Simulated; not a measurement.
The compound is TiI2 (1T sheet).

The cell holds 3 atoms: 1 Ti and 2 I. Cell: a = 3.842 Å, b = 3.842 Å, c = 30.583 Å, α = 90.0°, β = 90.0°, γ = 120.0°. Vacuum lies along c.

```xyz
3
Lattice="0.0000 2.7169 2.7169 2.7169 -2.7169 0.0000 17.6570 17.6570 -17.6570" Properties=species:S:1:pos:R:3
Ti    5.5978    5.5978   -5.5978
I     8.4280    5.7111   -5.7111
I     5.4845    5.4845   -2.7676
```

The structure was relaxed with PBE. The structure was generated from a model, not taken from a measurement. The runs that relaxed it are not among those shown. The program's search for lower electronic states was switched off, so nothing shows that the state found is the lowest. Spin-orbit coupling is left out unless a run names it. PAW set soft_2, made with PBE.

A constrained-RPA run (non-magnetic PBE; Ti d, bands v1 to c4, 6×6×1 mesh, medium accuracy) builds 5 functions on bands 2.7 eV wide, with 2.0 electrons in the window. The bare on-site interaction is 13.3 eV and the bare J 0.42 eV.

**Question.** Estimate U, U′ and J.

On the Ti d shell, U = 3.93 eV (30 % of the bare value), U′ = 3.25 eV, J = 0.33 eV.

The parent state is non-magnetic and the interaction static (zero frequency); U depends on the window and the orbitals, so it belongs to this model alone.

Measured cost: 6.9 min on 4 threads of Arm Neoverse V2, shared host (SCF and constrained RPA, PBE, TiI2, 3 atoms, k-mesh 6×6×1, cutoff 420 eV, screening k-mesh 6×6×1).

[Paths, hosts, dates, memory and timing lines, banners, echoed tables and standing remarks are left out of the program output.]

[Logs are printed without paths, hosts, clocks, repeated set-up lines and the standing remarks that a program may print on its own settings, such as how far it seeks lower states.]

[Runs of the session that timed out or met a known fault of the program may be left out.]

[Hosts, paths, dates, database ids (printed as entryN), source tags and the programs' standing remarks are cut or masked in the printed files.]
